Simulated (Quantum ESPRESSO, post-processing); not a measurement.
# 1T-BiTeI, 1 layer against a metal electrode: a series in the charge of the slab, part 3 of 3

What law, if any, do the results for 1T-BiTeI, 1 layer against a metal electrode follow against the charge of the slab?

Quantum ESPRESSO 7.5; plane-wave DFT, PBE, GBRV ultrasoft pseudopotentials.

So far. Step 5 (Ground state, -1.5 ×10¹³ e/cm²): Inside the slab this potential holds the local part of the pseudopotentials, which can be repulsive at the nuclei; only its value in the vacuum has a meaning of its own.

## (6) SCF with pw.x, -3 ×10¹³ e/cm²

m0.esm.in

```
&control
  prefix = 'm0.esm'
  outdir = './out'
  pseudo_dir = './pseudo'
  calculation = 'scf'
  tprnfor = .true.
/
&system
  ibrav = 0
  nat = 3
  ntyp = 3
  ecutwfc = 40
  ecutrho = 200
  occupations = 'smearing'
  smearing = 'fd'
  degauss = 0.004
  assume_isolated = 'esm'
  esm_bc = 'bc3'
  tot_charge = -0.04978
/
&electrons
  conv_thr = 1e-08
  mixing_beta = 0.4
  electron_maxstep = 120
  mixing_mode = 'plain'
  startingpot = 'file'
/
ATOMIC_SPECIES
  I   126.9045  i_pbe_v1.uspp.F.UPF
  Bi  208.9804  bi_pbe_v1.uspp.F.UPF
  Te  127.6000  te_pbe_v1.uspp.F.UPF
CELL_PARAMETERS angstrom
  4.34047219700000 0.00000000000000 0.00000000000000
  -2.17023609900000 3.75895918700000 0.00000000000000
  0.00000000000000 0.00000000000000 19.22564813900000
ATOMIC_POSITIONS crystal
  I   0.666666666700 0.333333333300 0.004748483241
  Bi  0.000000000000 0.000000000000 0.113248859241
  Te  0.333333333300 0.666666666700 0.203306921241
K_POINTS automatic
  18 18 1 0 0 0
```

Launch:

```console
$ cp -r out/m1.esm.save out/m0.esm.save
$ OMP_NUM_THREADS=1 mpirun -n 4 pw.x -nk 4 -in m0.esm.in > m0.esm.out
```

Output:

```text
[banner, memory and clock lines left out]
Program PWSCF v.7.5 starts
[...]
Message from routine setup:
[...]
number of electrons       =        28.05
     number of Kohn-Sham states=           18
     kinetic-energy cutoff     =      40.0000  Ry
     charge density cutoff     =     200.0000  Ry
[...]
number of k points=    37  Fermi-Dirac smearing, width (Ry)=  0.0040
[...]
Dense  grid:   101215 G-vectors     FFT dimensions: (  40,  40, 180)
[...]
The initial density is read from file :
[...]
negative rho (up, down):  4.466E-02 0.000E+00
     Starting wfcs are   17 randomized atomic wfcs +    1 random wfcs
[...]
negative rho (up, down):  4.447E-02 0.000E+00
[...]
estimated scf accuracy    <       0.03714689 Ry
[...]
negative rho (up, down):  4.461E-02 0.000E+00
[...]
estimated scf accuracy    <       0.47025098 Ry
[...]
negative rho (up, down):  4.458E-02 0.000E+00
[...]
estimated scf accuracy    <       0.00147404 Ry
[...]
negative rho (up, down):  4.456E-02 0.000E+00
[...]
estimated scf accuracy    <       0.00004200 Ry
[...]
negative rho (up, down):  4.456E-02 0.000E+00
[...]
estimated scf accuracy    <       0.00002266 Ry
[...]
negative rho (up, down):  4.455E-02 0.000E+00
[...]
estimated scf accuracy    <       0.00001093 Ry
[...]
negative rho (up, down):  4.455E-02 0.000E+00
[...]
estimated scf accuracy    <       0.00000397 Ry
[...]
negative rho (up, down):  4.455E-02 0.000E+00
[...]
estimated scf accuracy    <       0.00000098 Ry
[...]
negative rho (up, down):  4.455E-02 0.000E+00
[...]
estimated scf accuracy    <       0.00000145 Ry
[...]
negative rho (up, down):  4.455E-02 0.000E+00
[...]
estimated scf accuracy    <       0.00000071 Ry
[...]
negative rho (up, down):  4.455E-02 0.000E+00
[...]
estimated scf accuracy    <       0.00000031 Ry
[...]
negative rho (up, down):  4.455E-02 0.000E+00
[...]
estimated scf accuracy    <       0.00000020 Ry
[...]
negative rho (up, down):  4.455E-02 0.000E+00
[...]
estimated scf accuracy    <       0.00000014 Ry
[...]
negative rho (up, down):  4.455E-02 0.000E+00
[...]
estimated scf accuracy    <       0.00000011 Ry
[...]
negative rho (up, down):  4.455E-02 0.000E+00
[...]
estimated scf accuracy    <       0.00000004 Ry
[...]
negative rho (up, down):  4.455E-02 0.000E+00
[...]
estimated scf accuracy    <       0.00000003 Ry
[...]
negative rho (up, down):  4.455E-02 0.000E+00
[...]
estimated scf accuracy    <       0.00000003 Ry
[...]
negative rho (up, down):  4.455E-02 0.000E+00
[...]
estimated scf accuracy    <       0.00000021 Ry
[...]
negative rho (up, down):  4.455E-02 0.000E+00
[...]
estimated scf accuracy    <       0.00000020 Ry
[...]
negative rho (up, down):  4.455E-02 0.000E+00
[...]
estimated scf accuracy    <       0.00000022 Ry
[...]
negative rho (up, down):  4.455E-02 0.000E+00
[...]
estimated scf accuracy    <       0.00000057 Ry
[...]
negative rho (up, down):  4.455E-02 0.000E+00
[...]
estimated scf accuracy    <       0.00000088 Ry
[...]
negative rho (up, down):  4.455E-02 0.000E+00
[...]
estimated scf accuracy    <       0.00000098 Ry
[...]
negative rho (up, down):  4.455E-02 0.000E+00
[...]
estimated scf accuracy    <       0.00000094 Ry
[...]
negative rho (up, down):  4.455E-02 0.000E+00
[...]
estimated scf accuracy    <       0.00000001 Ry
[...]
negative rho (up, down):  4.455E-02 0.000E+00
[...]
the Fermi energy is    -1.2652 ev
!    total energy              =    -277.51303961 Ry
     estimated scf accuracy    <          8.1E-09 Ry
     smearing contrib. (-TS)   =      -0.00029432 Ry
     internal energy E=F+TS    =    -277.51274529 Ry
[...]
one-electron contribution =   -4391.91124669 Ry
     hartree contribution      =    2200.66933241 Ry
     xc contribution           =    -127.43480327 Ry
     ewald contribution        =    2041.16397227 Ry
     convergence has been achieved in  26 iterations
     negative rho (up, down):  4.455E-02 0.000E+00
[...]
Total force =     0.003415     Total SCF correction =     0.000227
[...]
```

The job ended after 1.8 min (4 MPI ranks of Arm Neoverse V2, shared host; peak memory 0.64 GiB).

Numbers from this step:

* Fermi energy: -1.265 eV
* vacuum line at the lower end of the cell, over the Fermi level: 4.089 eV
* slope of the potential above: -0.5501 eV/Å
* vacuum line at the upper end of the cell, over the Fermi level: 1.267 eV

Inside the slab this potential holds the local part of the pseudopotentials, which can be repulsive at the nuclei; only its value in the vacuum has a meaning of its own.

## (7) The series side by side

The series in one table:

```
the charge of the slab (positive: electrons removed)  electrode's level over the Fermi level (eV)  far face's level over the Fermi level (eV)  field in the gap (eV/Å)
                                      -3 ×10¹³ e/cm²                                        1.267                                       4.089                  -0.5501
                                    -1.5 ×10¹³ e/cm²                                        2.554                                       4.169                   -0.275
                                       0 ×10¹³ e/cm²                                         4.65                                       5.033                0.0001695
                                       1 ×10¹³ e/cm²                                        6.232                                       5.794                   0.1836
                                       2 ×10¹³ e/cm²                                        7.091                                       5.825                   0.3672
                                       3 ×10¹³ e/cm²                                        7.938                                       5.842                   0.5507
                                     4.5 ×10¹³ e/cm²                                        9.206                                       5.855                    0.826
                                       6 ×10¹³ e/cm²                                        10.48                                       5.862                    1.101
                                       7 ×10¹³ e/cm²                                        11.33                                       5.864                    1.285
                                       8 ×10¹³ e/cm²                                        12.18                                       5.867                    1.468
```

## (8) By hand

Last interval: C = Δσ/ΔV = 0.00102 e/Å² / 0.852 V × 1602 = 1.91 µF/cm².

## (9) Results

```
mean capacitance at positive charge : 1.79 μF/cm²
effective gap ε₀/C                  : 4.94 Å
top atoms to electrode              : 5.70 Å
```

In words: The series holds 10 members; mean capacitance at positive charge: 1.79 μF/cm²; effective gap ε₀/C: 4.94 Å; top atoms to electrode: 5.70 Å (PBE, GBRV ultrasoft). Interval by interval C lies between 1.03 and 1.93 µF/cm², least between 0 and 1×10¹³ e/cm², where the slab has few states at the Fermi level. The far face's level moves by 1.78 eV over the series, so the slab's own states take part of the voltage. The labels count charge on the starting cell; on the relaxed cell the densities are 1.017 times as large. Vacuum fills the gap; ions don't answer the charge; added electrons can spill towards the electrode at the most negative charges.

[Logs are printed without paths, hosts, clocks, repeated set-up lines and the standing remarks that a program may print on its own settings, such as how far it seeks lower states.]

[Hosts, paths, dates, database ids (printed as entryN), source tags and the programs' standing remarks are cut or masked in the printed files.]

[Maps of the electrostatic potential energy from the unnamed code leave out the sawtooth potential of an applied field or a dipole correction, so their vacuum need not be flat; planar profiles and work functions include it.]
